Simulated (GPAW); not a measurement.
# Calculated records

```
! title: A GW chain in GPAW: CsBr (honeycomb monolayer)
! method: DFT, LDA, plane waves, PAW (and 1 further level or step)
! program: GPAW 26.7.0
! settings of one run: cutoff 550 eV, GPAW PAW setups 1.2.1 data release, 6×6×1 k-mesh
! cost: 4 runs, 7.5 min in all on 4 MPI ranks of Arm Neoverse V1, shared host (the runs of this entry)
! notes: Values taken over the cell’s volume include its vacuum. The start is a generated structure, not a measured one. Limits: no spin-orbit coupling. Bands and cutoff are finite, so the gap is not at the basis limit. The miss can reach some tenths of an eV and take either sign; the mesh is an error of its own. Mesh or cutoff lie under what a gap needs, so these runs test behaviour and cost; their gaps are not to be quoted.
! LDA gap: 4.10 eV, indirect
! G0W0 gap on the mesh: 7.11 eV
! GW settings: 6×6×1 mesh, 161 bands, screening to 36 eV, full frequency, Hilbert transform
! known limits: not at the basis limit; no spin-orbit coupling
CELL_PARAMETERS angstrom
5.77813 0.00000 0.00000
-2.88906 5.00400 0.00000
0.00000 0.00000 11.40000
ATOMIC_POSITIONS crystal
Cs 0.33333 0.66667 0.49961
Br 0.66667 0.33333 0.50038
```

[Paths, hosts, dates, memory and timing lines, banners, echoed tables and standing remarks are left out of the program output.]

[Logs are printed without paths, hosts, clocks, repeated set-up lines and the standing remarks that a program may print on its own settings, such as how far it seeks lower states.]

[Runs of the session that timed out or met a known fault of the program may be left out.]

[Hosts, paths, dates, database ids (printed as entryN), source tags and the programs' standing remarks are cut or masked in the printed files.]
